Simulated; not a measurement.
## The valence band of Na3WClO4 as photoemission sees it

What would valence photoemission of Na3WClO4 look like, and what sets its shape? Spin–orbit coupling is left out of the bands throughout.

Method: DFT, PBE, plane-wave PAW, default files, scalar-relativistic, in the first sound run; inputs show where later runs differ.

### Step 1. Set-up

It takes space group P4/nmm (No. 129, tetragonal). Conventional cell: a = 7.518 Å, b = 7.518 Å, c = 5.360 Å, α = 90.00°, β = 90.00°, γ = 90.00°. Nearest to W lie 4 O at 1.77 Å. Cl has 6 Na at 2.59 to 2.79 Å nearest. Na has 4 O at 2.52 Å and 2 Cl at 2.79 Å nearest. Nearest to Na lie 4 O at 2.36 Å and 2 Cl at 2.59 to 2.77 Å. Nearest to O lie 1 W at 1.77 Å and 3 Na at 2.36 to 2.52 Å. Farther neighbours and most contacts between anions are not listed.

### Step 2. The base run

The base run gives the projected DOS, from which the spectra are built. The DOS is taken on a denser mesh than the density.

input.yaml reads:

```yaml
crystal:
  lattice:
    - [7.5181, 0.0, 0.0]
    - [0.0, 7.5181, 0.0]
    - [0.0, 0.0, 5.36]
  atoms:
    - { symbol: W, position: [0.5, 0.5, 0.5], spin: 0.6 }
    - { symbol: W, position: [0.0, 0.0, 0.5], spin: -0.6 }
    - { symbol: Cl, position: [0.0, 0.5, 0.1565] }
    - { symbol: Cl, position: [0.5, 0.0, 0.8435] }
    - { symbol: Na, position: [0.75, 0.75, 0.0] }
    - { symbol: Na, position: [0.25, 0.75, 0.0] }
    - { symbol: Na, position: [0.25, 0.25, 0.0] }
    - { symbol: Na, position: [0.75, 0.25, 0.0] }
    - { symbol: Na, position: [0.0, 0.5, 0.6397] }
    - { symbol: Na, position: [0.5, 0.0, 0.3603] }
    - { symbol: O, position: [0.0, 0.8111, 0.6981] }
    - { symbol: O, position: [0.6889, 0.5, 0.6981] }
    - { symbol: O, position: [0.0, 0.1889, 0.6981] }
    - { symbol: O, position: [0.3111, 0.5, 0.6981] }
    - { symbol: O, position: [0.5, 0.6889, 0.3019] }
    - { symbol: O, position: [0.1889, 0.0, 0.3019] }
    - { symbol: O, position: [0.5, 0.3111, 0.3019] }
    - { symbol: O, position: [0.8111, 0.0, 0.3019] }
magnetization:
  spin_polarized: true
kpoints:
  mp_grid: { grid: [4, 4, 4] }
  band_path:
    path:
      - [[0.0, 0.0, 0.0], [0.0, 0.5, 0.0], [0.5, 0.5, 0.0], [0.0, 0.0, 0.0], [0.0, 0.0, 0.5], [0.0, 0.5, 0.5], [0.5, 0.5, 0.5], [0.0, 0.0, 0.5]]
      - [[0.0, 0.5, 0.0], [0.0, 0.5, 0.5]]
      - [[0.5, 0.5, 0.0], [0.5, 0.5, 0.5]]
    npoints: 6
scf:
  occupations: { method: fermi_dirac, width: 0.02 }
  n_extra_bands: 40
hamiltonian:
  xc: pbe
  pseudopotentials: { kind: paw }
output:
  forces: true
  stress: true
  dos:
    projected:
      site_lists:
        W1: [0, 1]
        Cl3: [2, 3]
        Na5: [4, 5, 6, 7]
        Na9: [8, 9]
        O11: [10, 11, 12, 13, 14, 15, 16, 17]
    de: 0.05
    e_range: [-30, 12]
    nscf_kmesh: { grid: [6, 6, 8] }
  fatbands: true
```

Started as:

```console
$ dft run input.yaml --threads 4 --pin off --max-ram 8192MiB --backend cpu --events-out ev --progress --plain --runs-dir out
```

Numbers of over 12 decimals in the logs are rounded to 6 here.

Output:

```text
scf.n_extra_bands = 40 over 72 filled bands (N_el = 144.0): the run solves 112 bands
Engine: dft, aarch64-unknown-linux-gnu
Pseudopotentials: kind: paw
Pseudopotential: W, paw, valence charge 14, recommended cutoff 420 eV (normal), W.paw
Pseudopotential: Cl, paw, valence charge 7, recommended cutoff 420 eV (normal), Cl.paw
Pseudopotential: Na, paw, valence charge 9, recommended cutoff 420 eV (normal), Na.paw
Pseudopotential: O, paw, valence charge 6, recommended cutoff 420 eV (normal), O.paw
Functional definition: PBE
  parameter kappa = 0.804
  parameter beta = 0.066725
  exchange = pbe_x(kappa = kappa, mu = beta*pi^2/3)
  correlation = pbe_c(beta = beta)
Crystal: 18 atoms, lattice volume = 302.957 Å³
Basis set: ecut = 420 eV, 5929 PW (Γ), exchange–correlation on 108×108×72 points (8 copies of the dense FFT grid, shifted against one another)
Bands: 112, of which v1, the nominal top of the filled ones, is band 72 counted from 1 (71 counted from 0)
Symmetry: 8 space group operations
Space group: P-4m2 (ITA 115), of the structure as read, at distance tolerance 6.7e-5 Å
Magnetic group: BNS 129.418 (UNI 1078), of the structure as read, at distance tolerance 6.7e-5 Å
k-points: 18 of 64 (time reversal used)
Non-local potential: W, projectors of the file, l = 0: 3, l = 1: 2, l = 2: 2, l = 3: 1
Non-local potential: Cl, projectors of the file, l = 0: 2, l = 1: 2, l = 2: 2
Non-local potential: Na, projectors of the file, l = 0: 3, l = 1: 2, l = 2: 1
Non-local potential: O, projectors of the file, l = 0: 2, l = 1: 2, l = 2: 1
PAW form: soft (Blöchl's): semilocal exchange-correlation on the pseudo side does not see the compensation charge
PAW one-centre angular grid: W, 590 points (default); XC on 64 Gauss nodes
PAW one-centre angular grid: Cl, 110 points (default); XC on 64 Gauss nodes
PAW one-centre angular grid: Na, 110 points (default); XC on 64 Gauss nodes
PAW one-centre angular grid: O, 110 points (default); XC on 64 Gauss nodes
Initial density: superposition of atomic densities (chi_scale 0.1, normalization cell, long waves kept (reshape's long-wave potential 0.05 eV rms))
Starting moments: Σ|m| = 1.2 μB on 2 of 18 sites
Starting magnetic order: antiferromagnet; an inversion exchanges its spin sublattices: spin-degenerate at every k-point
Initial wavefunctions: pseudopotential atomic-orbital guess
Functional: x = pbe(κ = 0.804, μ = 0.219515), c = pbe(β = 0.066725)
SCF iter   1: F=—  HF=-36416.677752 eV  |F-HF|=—  |Δ(HF+E_count)|=         —  Δρ=4.42e-2 (↑4.42e-2 ↓4.42e-2)  dr2=3.22e1  dr2_m=1.21e-1  M=0.000 μB ∫|m|=0.120 μB  β_m=0.30  ethr=3.10e-3  ⟨swp⟩=6.0  Hψ=17071  notcnv=0  defer=207
Mixer restart at iter 1: flushing history
preconditioner: auto → Resta (q_TF=auto, 2.410 Å⁻¹)  ε∞=2.6  [insulator: Δε(μ)=4.376 eV  Ē_g=15.000 eV  σ=0.020 eV  W_gap=1.00  n_scr=68 (ndim 8)  ℏωp=19.1 eV  f_vac=0.000  D(μ)=0.00/eV (n_scr^D=0)  ε∞_Penn≈2.6]
spin=Collinear: Resta preconditioning applied to the charge; magnetization (m = ρ↑ − ρ↓) channel mixes plain (no charge-response kernel on spin).
SCF iter   2: F=—  HF=-36408.974150 eV  |F-HF|=—  |Δ(HF+E_count)|=    7.70e0  Δρ=2.63e-2 (↑2.63e-2 ↓2.63e-2)  dr2=1.12e1  dr2_m=5.97e-2  M=0.000 μB ∫|m|=0.103 μB  β_m=0.48  ethr=3.10e-3  ⟨swp⟩=3.0  Hψ=7126  notcnv=0  defer=1218
SCF iter   3: F=—  HF=-36404.661763 eV  |F-HF|=—  |Δ(HF+E_count)|=    4.31e0  Δρ=7.42e-3 (↑7.42e-3 ↓7.42e-3)  dr2=8.69e-1  dr2_m=5.29e-3  M=0.000 μB ∫|m|=0.055 μB  β_m=0.58  ethr=3.10e-3  ⟨swp⟩=3.0  Hψ=6646  notcnv=0  defer=1218
SCF iter   4: F=—  HF=-36404.623752 eV  |F-HF|=—  |Δ(HF+E_count)|=   3.80e-2  Δρ=3.22e-3 (↑3.22e-3 ↓3.22e-3)  dr2=1.72e-1  dr2_m=2.75e-4  M=0.000 μB ∫|m|=0.022 μB  β_m=0.69  ethr=6.03e-4  ⟨swp⟩=2.0  Hψ=4806  notcnv=0  defer=1278
SCF iter   5: F=—  HF=-36404.653960 eV  |F-HF|=—  |Δ(HF+E_count)|=   3.02e-2  Δρ=8.89e-4 (↑8.88e-4 ↓8.89e-4)  dr2=8.36e-3  dr2_m=1.97e-5  M=0.000 μB ∫|m|=0.004 μB  β_m=0.77  ethr=1.19e-4  ⟨swp⟩=3.0  Hψ=6580  notcnv=0  defer=1278
SCF iter   6: F=—  HF=-36404.660627 eV  |F-HF|=—  |Δ(HF+E_count)|=   6.67e-3  Δρ=2.34e-4 (↑2.34e-4 ↓2.34e-4)  dr2=7.67e-4  dr2_m=1.48e-6  M=0.000 μB ∫|m|=0.001 μB  β_m=0.84  ethr=5.81e-6  ⟨swp⟩=2.0  Hψ=6786  notcnv=0  defer=1278
SCF iter   7: F=—  HF=-36404.661889 eV  |F-HF|=—  |Δ(HF+E_count)|=   1.26e-3  Δρ=5.74e-5 (↑5.74e-5 ↓5.73e-5)  dr2=4.58e-5  dr2_m=2.26e-8  M=0.000 μB ∫|m|=0.000 μB  β_m=0.92  ethr=5.32e-7  ⟨swp⟩=2.0  Hψ=5210  notcnv=0  defer=1278
SCF iter   8: F=—  HF=-36404.661929 eV  |F-HF|=—  |Δ(HF+E_count)|=   4.00e-5  Δρ=1.57e-5 (↑1.57e-5 ↓1.57e-5)  dr2=2.43e-6  dr2_m=7.84e-10  M=0.000 μB ∫|m|=0.000 μB  β_m=0.93  ethr=3.18e-8  ⟨swp⟩=2.0  Hψ=5688  notcnv=0  defer=1278
SCF iter   9: F=—  HF=-36404.661930 eV  |F-HF|=—  |Δ(HF+E_count)|=   1.84e-6  Δρ=4.48e-6 (↑4.48e-6 ↓4.37e-6)  dr2=2.56e-7  dr2_m=1.17e-10  M=0.000 μB ∫|m|=0.000 μB  β_m=0.96  ethr=1.69e-9  ⟨swp⟩=2.0  Hψ=5098  notcnv=0  defer=1278
SCF iter  10: F=—  HF=-36404.661931 eV  |F-HF|=—  |Δ(HF+E_count)|=   2.17e-7  Δρ=2.15e-6 (↑2.04e-6 ↓2.15e-6)  dr2=4.48e-8  dr2_m=1.41e-11  M=0.000 μB ∫|m|=0.000 μB  β_m=0.86  ethr=1.78e-10  ⟨swp⟩=2.0  Hψ=5456  notcnv=0  defer=1278
SCF iter  11: F=-36404.661931 eV  HF=-36404.661931 eV  |F-HF|=1.50e-8  |Δ(HF+E_count)|=   7.68e-9  Δρ=1.30e-6 (↑1.30e-6 ↓1.25e-6)  dr2=1.98e-8  dr2_m=2.16e-12  M=0.000 μB ∫|m|=0.000 μB  ethr=3.11e-11  ⟨swp⟩=11.3  Hψ=23623  notcnv=0
SCF 1 converged in 11 iterations: F = -36404.661931 eV  dr2 = 1.98e-8
  greatest PAW one-centre occupation: 1.000 electrons in one spin orbital (limit 2), on the W atom at site 0 (counted from 0), in its partial waves of l = 0
WARN: the starting moments were not kept: the SCF closed with an absolute magnetisation of 2.6e-6 μB, where they sum to 1.2 μB in size (2 sites). That is at most 0.1 of that sum. Measured as dr2_m measures the in/out step, that magnetisation stands 6.0e-13 eV from none, at or under the dr2_threshold of 1.0e-7 eV: it is no larger than a step whose dr2_m would equal this threshold. The system may hold no moment; this S [...]
NSCF: frozen V_eff on 57 k-points
NSCF: frozen V_eff on 50 k-points
SCF converged after 11 iterations
Magnetization: 0.0000 μB (72.0000 up, 72.0000 down)
Absolute magnetization: 0.0000 μB (∫|ρ↑−ρ↓|, with the PAW one-centre terms)
Spin contamination: 0.0000 ħ² per cell (⟨S²⟩ above its minimum at these occupations)
Per-site moments (μB) at R_I (Å): [(-1.1074699364020252e-7, 0.731456), (1.0740636713551328e-7, 0.731456), (1.969042134527994e-9, 1.068355), (1.969041883000515e-9, 1.0683552), (-1.0875782374123954e-10, 1.040461), (-1.0875777476543838e-10, 1.040461), (-1.0875779193357422e-10, 1.040461), (-1.0875773117050939e-10, 1.040461), (-7.768752495041762e-11, 0.973391), (-7.768761729799919e-11, 0.973391), (-1.638154290557513e-7, 0.731456), (1.6476435153885352e-7, 0.731456), (-1.6381542909205105e-7, 0.731456), (1.6476435154403204e-7, 0.731456), (1.6476435156255654e-7, 0.731456), (-1.6381542913658865e-7, 0.731456), (1.6476435160644804e-7, 0.731456), (-1.6381542914442784e-7, 0.731456)]
Free energy (F): -36404.661931 eV
Harris-Foulkes:  -36404.661931 eV  (|F-HF|=1.50e-8)
Internal energy: -36404.661931 eV  (E = F + TS)
E sigma→0 (E₀):  -36404.661931 eV
Fermi energy:    4.959761 eV
--- Per-component energies (eV) ---
  E_band       = -2077.090152
  E_kinetic    = 3348.831292
  E_local      = -14516.202825  (includes V_loc(G=0)·N_el)
  E_nonlocal   = 1132.080926
  E_hartree    = 5250.067510
  E_xc         = -1573.617026
  E_vxc        = -1775.748627  (∫ρ·V_xc dr)
  E_paw        = -21286.243468  (= ΣΔE_a)
  E_vpaw       = -766.207492  (= ΣTr[D̂ρ^β])
  E_aug_tail   = 0.019581  (compensation charges beyond the density's cutoff)
  E_ewald      = -8759.597920
  E_smearing   = -0.000000  (= −TS)
  E_closure    = 0.000000  (closes the sum)
  Σ components = -36404.661931   (vs F -36404.661931, Δ=0.00e0)
--- Forces (eV/Å), atoms counted from 1 ---
  atom   1  W     -0.00000000     0.00000000     0.00000000
  atom   2  W      0.00000000     0.00000000     0.00000000
  atom   3  Cl     0.00000000     0.00000000    -0.02556483
  atom   4  Cl    -0.00000000     0.00000000     0.02556483
  atom   5  Na     0.00000384     0.00000384    -0.00000000
  atom   6  Na    -0.00000384     0.00000384    -0.00000000
  atom   7  Na    -0.00000384    -0.00000384    -0.00000000
  atom   8  Na     0.00000384    -0.00000384    -0.00000000
  atom   9  Na    -0.00000000     0.00000000     0.02259239
  atom  10  Na     0.00000000     0.00000000    -0.02259239
  atom  11  O     -0.00000000    -0.83753654     0.63648535
  atom  12  O      0.83757766     0.00000000     0.63651280
  atom  13  O     -0.00000000     0.83753654     0.63648535
  atom  14  O     -0.83757766     0.00000000     0.63651280
  atom  15  O      0.00000000     0.83757766    -0.63651280
  atom  16  O      0.83753654     0.00000000    -0.63648535
  atom  17  O      0.00000000    -0.83757766    -0.63651280
  atom  18  O     -0.83753654     0.00000000    -0.63648535
  max |Σ_I F_I| component: 2.22e-16 eV/Å
--- Stress (GPa, compression-positive) ---
        3.381589       0.000000       0.000000
        0.000000       3.381589       0.000000
        0.000000       0.000000       3.608053
  P = ⅓ Tr σ = 3.4571 GPa (34.571 kbar)
--- Band table (eV; the first three rows and the last of 36) ---
  k-point 0 ↑: bands = [... 68 lower, 2.2656, 2.4158, 2.4158, 2.5423, 7.2928, 7.8329, 8.1109, 8.2627, ... 36 higher]
  k-point 1 ↑: bands = [... 68 lower, 2.3765, 2.4840, 2.4840, 2.5324, 7.8340, 7.9426, 8.2666, 8.3346, ... 36 higher]
  k-point 2 ↑: bands = [... 68 lower, 2.4680, 2.5223, 2.5553, 2.5553, 8.0555, 8.2603, 8.4092, 8.5094, ... 36 higher]
  k-point 17 ↓: bands = [... 68 lower, 2.3498, 2.3499, 2.5601, 2.5601, 8.1813, 8.1813, 8.4719, 8.4719, ... 36 higher]
```

Elapsed: 6.5 min, on 4 threads of Arm Neoverse V2, shared host; peak memory 2.3 GiB; 26 min of CPU time.

The column dr2 measures how far the density is from self-consistency, as an energy; F and HF (Harris–Foulkes) agree once it is small.

Numbers from this step:

| Item | Value |
| --- | --- |
| free energy | -36404.6619 eV |
| Fermi energy | 4.960 eV |
| symmetry operations | 8 |
| pressure | 3.457 GPa |
| gap on the k-mesh | 4.733 eV |
| zero of energy | valence-band maximum |
| share of occupied states in no projected shell | 0.0047 of the occupied states in the window |
| gap on the path | 4.733 eV |
| least direct gap on the path | 4.750 eV |
| valence top on path | 0 eV |

The electronic bands at the labelled points (eV, zero at the valence-band maximum; # counts the bands kept):

```csv
point,up #26,up #28,up #29,up #30,down #26,down #28,down #29,down #30
Γ,-0.29,-0.14,-0.14,-0.02,-0.29,-0.14,-0.14,-0.02
halfway,-0.31,-0.16,-0.14,-0.04,-0.31,-0.16,-0.14,-0.04
X,-0.36,-0.15,-0.10,-0.10,-0.36,-0.15,-0.10,-0.10
halfway,-0.21,-0.14,-0.10,-0.10,-0.21,-0.14,-0.10,-0.10
M,-0.14,-0.13,-0.10,-0.10,-0.14,-0.13,-0.10,-0.10
halfway,-0.21,-0.17,-0.13,-0.06,-0.21,-0.17,-0.13,-0.06
Γ,-0.29,-0.14,-0.14,-0.02,-0.29,-0.14,-0.14,-0.02
halfway,-0.18,-0.08,-0.08,-0.03,-0.18,-0.08,-0.08,-0.03
Z,-0.09,-0.04,-0.01,-0.01,-0.09,-0.04,-0.01,-0.01
halfway,-0.15,-0.04,-0.02,-0.01,-0.15,-0.04,-0.02,-0.01
R,-0.24,-0.12,-0.01,-0.01,-0.24,-0.12,-0.01,-0.01
halfway,-0.31,-0.15,-0.01,-0.01,-0.31,-0.15,-0.01,-0.01
A,-0.25,-0.21,0.00,0.00,-0.25,-0.21,0.00,0.00
halfway,-0.22,-0.08,-0.02,0.00,-0.22,-0.08,-0.02,0.00
Z,-0.09,-0.04,-0.01,-0.01,-0.09,-0.04,-0.01,-0.01
jump to X,-0.36,-0.15,-0.10,-0.10,-0.36,-0.15,-0.10,-0.10
halfway,-0.29,-0.14,-0.06,-0.06,-0.29,-0.14,-0.06,-0.06
R,-0.24,-0.12,-0.01,-0.01,-0.24,-0.12,-0.01,-0.01
jump to M,-0.14,-0.13,-0.10,-0.10,-0.14,-0.13,-0.10,-0.10
halfway,-0.24,-0.17,-0.04,-0.04,-0.24,-0.17,-0.04,-0.04
A,-0.25,-0.21,0.00,0.00,-0.25,-0.21,0.00,0.00
```

Of the projections kept (W s, W d, Cl p, Na s, O s, O p, not projected), the largest for each band there; the rest of the weight can lie on other orbitals:

```csv
point,up #26,up #28,up #29,up #30,down #26,down #28,down #29,down #30
Γ,O p 0.98,O p 0.93,O p 0.93,O p 0.99,O p 0.98,O p 0.93,O p 0.93,O p 0.99
X,O p 0.98,O p 0.82,O p 0.98,O p 0.98,O p 0.98,O p 0.82,O p 0.98,O p 0.98
M,O p 0.63,O p 0.89,O p 0.99,O p 0.99,O p 0.63,O p 0.89,O p 0.99,O p 0.99
Γ,O p 0.98,O p 0.93,O p 0.93,O p 0.99,O p 0.98,O p 0.93,O p 0.93,O p 0.99
Z,O p 0.78,O p 0.99,O p 0.97,O p 0.97,O p 0.78,O p 0.99,O p 0.97,O p 0.97
R,O p 0.75,O p 0.97,O p 0.93,O p 0.93,O p 0.75,O p 0.97,O p 0.93,O p 0.93
```

The DOS has structure finer than the step of the table below, so its rows give means over 1 eV, whole bins alone (the curve runs from -22.2 to 14.4 eV). Peaks (eV: height): total -20.7: 240, -20.0: 120, -15.4: 61.6, -0.1: 40.5; O 2p -3.1: 19.9, -2.8: 17.8, -0.4: 22.0, -0.1: 37.2; Cl 3p -0.9: 13.6, -0.7: 12.4; W 5d -3.0: 9.53, -2.8: 9.24, 5.6: 10.8, 7.2: 10.2; Cl 3s -12.4: 25.8.

* holds the states left over by the projection beside any projected weight of its own, shared among the starred shells. The DOS by E, zero at the valence-band maximum; means over each step; 7 of 11 lines; values in states/eV/cell:

```csv
E (eV),total,O 2p,Cl 3p,W 5d,Cl 3s,Na 3s,O 2s
-21,24.0,0.0175,0.00981,0.00412,0.00456,0.0132,0.0242
-20,12.0,0.0165,0.00799,0.00341,0.00501,0.00858,0.0354
-19,0,0,0,0,0,0,0
-18,0,0,0,0,0,0,0
-17,0,0,0,0,0,0,0
-16,6.05,0.0661,3.1e-4,0.228,8.9e-5,0.209,4.89
-15,9.95,0.0338,6.7e-4,1.07,1.2e-4,0.153,8.41
-14,0,0,0,0,0,0,0
-13,0.916,4.7e-4,8.3e-5,9.0e-4,0.846,0.0605,0.00384
-12,3.08,0.00192,2.9e-4,0.00249,2.89,0.166,0.00795
-11,0,0,0,0,0,0,0
-10,0,0,0,0,0,0,0
-9,0,0,0,0,0,0,0
-8,0,0,0,0,0,0,0
-7,0,0,0,0,0,0,0
-6,0,0,0,0,0,0,0
-5,0,0,0,0,0,0,0
-4,0,0,0,0,0,0,0
-3,19.9,12.2,0.266,6.23,0.0195,0.478,0.497
-2,4.80,3.65,0.485,0.131,0.00280,0.0769,0.166
-1,19.2,9.91,8.30,0.122,0.00834,0.392,0.101
0,16.1,13.3,2.44,0.0128,0.00165,0.0459,0.0282
1,0,0,0,0,0,0,0
2,0,0,0,0,0,0,0
3,0,0,0,0,0,0,0
4,0,0,0,0,0,0,0
5,1.97,0.488,0.0167,0.841,0.0185,0.354,0.0724
6,7.63,2.32,0.0368,3.67,0.0387,0.683,0.186
7,13.1,3.34,0.0872,5.41,0.0481,0.911,0.662
8,3.33,0.462,0.0481,0.617,0.0440,1.14,0.168
9,5.42,0.228,0.0911,0.209,0.0257,2.59,0.142
10,7.85,0.275,0.0556,0.241,0.0250,2.29,0.0697
11,9.84,0.233,0.0425,0.191,0.00725,0.897,0.0435
12,8.01,0.145,0.0406,0.116,0.00306,0.574,0.0317
13,7.68,0.124,0.0158,0.0924,0.00247,0.267,0.0412
```

Sums over each group's atoms; a table of it gives point samples, which can step over narrow peaks. DOS of the group against E, zero at the valence-band maximum; 7 of 10 lines; values in states/eV:

```csv
E (eV),O11: O 2p,Cl3: Cl 3p,W1: W 5d,Cl3: Cl 3s,Na5: Na 3s,O11: O 2s,Na9: Na 3s
-21,0,0,0,0,0,0,0
-20,0.0677,0.0328,0.0140,0.0206,0.0334,0.146,0.00185
-19,0,0,0,0,0,0,0
-18,0,0,0,0,0,0,0
-17,0,0,0,0,0,0,0
-16,0.217,5.1e-4,0.0112,1.5e-4,0.261,11.7,0.151
-15,0,0,0,0,0,0,0
-14,0,0,0,0,0,0,0
-13,0,0,0,0,0,0,0
-12,0,0,0,0,0,0,0
-11,0,0,0,0,0,0,0
-10,0,0,0,0,0,0,0
-9,0,0,0,0,0,0,0
-8,0,0,0,0,0,0,0
-7,0,0,0,0,0,0,0
-6,0,0,0,0,0,0,0
-5,0,0,0,0,0,0,0
-4,0,0,0,0,0,0,0
-3,15.6,0.335,7.82,0.0223,0.381,0.687,0.124
-2,4.68,0.209,0.0616,9.5e-4,0.0252,0.258,0.00400
-1,9.46,10.3,0.158,0.00934,0.349,0.152,0.104
0,16.8,0.776,0.00411,5.3e-4,0.0206,0.0104,0.00660
1,0,0,0,0,0,0,0
2,0,0,0,0,0,0,0
3,0,0,0,0,0,0,0
4,0,0,0,0,0,0,0
5,0.0533,0.00636,0.0969,0.0206,0.238,0.0660,0.0172
6,0.977,0.0228,1.53,0.0391,0.260,0.163,0.271
7,3.58,0.109,6.28,0.0365,0.762,0.773,0.0732
8,0.159,0.0355,0.167,0.0430,0.733,0.127,0.195
9,0.208,0.101,0.174,0.0129,2.26,0.135,0.372
10,0.227,0.0463,0.173,0.0214,1.03,0.0466,0.951
11,0.268,0.0402,0.235,0.00677,0.346,0.0503,0.484
12,0.136,0.0417,0.103,0.00299,0.275,0.0295,0.340
13,0.106,0.0104,0.0824,0.00184,0.114,0.0471,0.0792
14,0.0431,0.00492,0.0567,5.4e-4,0.0359,0.0167,0.0560
```

This run's widths, added to any smearing of the DOS itself: Gaussian 0.1 eV, Lorentzian 0.05 eV plus 0.08 an eV of depth. The intensity by binding energy, zero at the valence-band maximum; values in % of the maximum within 13 eV:

```csv
binding energy (eV),21.2 eV,150 eV,1486.7 eV,8047.8 eV
-1,0.882,1.04,0.865,0.550
0,60.0,60.4,16.1,3.63
1,50.6,48.2,39.6,14.7
2,18.5,17.6,13.7,11.8
3,74.9,43.4,99.5,99.5
4,3.89,2.84,5.39,5.16
5,0.981,1.17,1.75,1.55
6,0.456,0.938,1.21,1.01
7,0.266,0.938,1.15,0.937
8,0.175,1.04,1.30,1.08
9,0.124,1.24,1.68,1.46
10,0.0928,1.60,2.52,2.37
11,0.0721,2.36,4.90,5.22
12,-,5.45,18.0,22.1
13,-,6.20,17.7,20.4
14,-,7.44,14.1,11.5
15,-,21.3,43.5,32.0
16,-,24.2,45.5,33.5
17,-,13.5,15.5,10.1
18,-,17.3,10.8,4.78
19,-,38.8,17.5,4.57
20,-,103,42.0,8.24
21,-,103,41.5,7.81
22,-,35.6,14.7,3.02
```

(Continued in part 2 of 4.)

[Logs are printed without paths, hosts, clocks, repeated set-up lines and the standing remarks that a program may print on its own settings, such as how far it seeks lower states.]

[Hosts, paths, dates, database ids (printed as entryN), source tags and the programs' standing remarks are cut or masked in the printed files.]

[Maps of the electrostatic potential energy from the program leave out the sawtooth potential of an applied field or a dipole correction, so their vacuum need not be flat; work functions include it.]

[Peak lists hold at most the 14 tallest peaks of each spectrum; further lines can be left out.]
